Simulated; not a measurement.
Records of electronic-structure calculations.

## Simulated STM of H-type TaOSe, 2 layers, 3R stacking

The cell holds 6 atoms: 2 Se, 2 Ta and 2 O. Cell: a = 3.155 Å, b = 3.155 Å, c = 25.437 Å, α = 90.0°, β = 90.0°, γ = 120.0°. Vacuum lies along c.

```xyz
6
Lattice="3.1549 0.0000 0.0000 -1.5774 2.7322 0.0000 0.0000 0.0000 25.4366" Properties=species:S:1:pos:R:3
Se    0.0000    1.8215    8.5000
Ta    0.0000    0.0000   10.2918
O     0.0000    1.8215   11.2940
Se    1.5774    0.9107   14.1432
Ta    0.0000    1.8215   15.9392
O     1.5774    0.9107   16.9366
```

```
method                                                                : plane-wave DFT, LDA, built-in PAW; Tersoff-Hamann images (and 1 further level or step)
program                                                               : unnamed code
settings of one run                                                   : cutoff 420 eV, 24×24×1 k-mesh, Fermi-Dirac occupations, smearing width 0.05 eV, collinear spin, surface H-type TaOSe, 2 layers, 3R stacking, biases (-0.8, -2, -3, 0.8, 2, 3) V, heights (2.5, 4) Å, starting moments 0.02 0.11 0.05 0.02 0.11 0.05 μB
cost                                                                  : 4 runs, 8.2 min in all on 4 threads of Arm Neoverse N1, shared host (the runs of this entry)
notes                                                                 : The run is spin-polarised, with a total moment of 0.83 μB a cell (absolute 0.83). The program’s warnings: xc potential rough in thin density. Spin-orbit coupling is left out, which matters for the bands of elements this heavy.
work function                                                         : 5.70 eV
filled states, sample bias -0.8 V, setpoint the mean density at 2.5 Å : corrugation 0.10 Å, highest over O
filled states, sample bias -0.8 V, setpoint the mean density at 4 Å   : corrugation 0.10 Å, highest 1.8 Å off the nearest upper atom (O)
filled states, sample bias -2 V, setpoint the mean density at 2.5 Å   : corrugation 0.25 Å, highest over O
filled states, sample bias -2 V, setpoint the mean density at 4 Å     : corrugation 0.071 Å, highest 1.8 Å off the nearest upper atom (O)
filled states, sample bias -3 V, setpoint the mean density at 2.5 Å   : corrugation 0.36 Å, highest over O
filled states, sample bias -3 V, setpoint the mean density at 4 Å     : corrugation 0.11 Å, highest over O
empty states, sample bias +0.8 V, setpoint the mean density at 2.5 Å  : corrugation 0.27 Å, highest over O
empty states, sample bias +0.8 V, setpoint the mean density at 4 Å    : corrugation 0.077 Å, highest over O
empty states, sample bias +2 V, setpoint the mean density at 2.5 Å    : corrugation 0.27 Å, highest over O
empty states, sample bias +2 V, setpoint the mean density at 4 Å      : corrugation 0.049 Å, highest over O
empty states, sample bias +3 V, setpoint the mean density at 2.5 Å    : corrugation 0.31 Å, highest over Ta
empty states, sample bias +3 V, setpoint the mean density at 4 Å      : corrugation 0.17 Å, highest over Ta
```

The bright spots lie over O or, by bias and height, over a site between the upper atoms in the filled states and over O or, by bias and height, over Ta in the empty states, with corrugations from 0.049 to 0.36 Å. Between 3 and 5 Å the density falls as exp(−2κz) with κ from 1.11 to 1.57 Å⁻¹, so the current drops by a factor of 9.2 to 23 per ångström.

[Logs are printed without paths, hosts, clocks, repeated set-up lines and the standing remarks that a program may print on its own settings, such as how far it seeks lower states.]

[Hosts, paths, dates, database ids (printed as entryN), source tags and the programs' standing remarks are cut or masked in the printed files.]
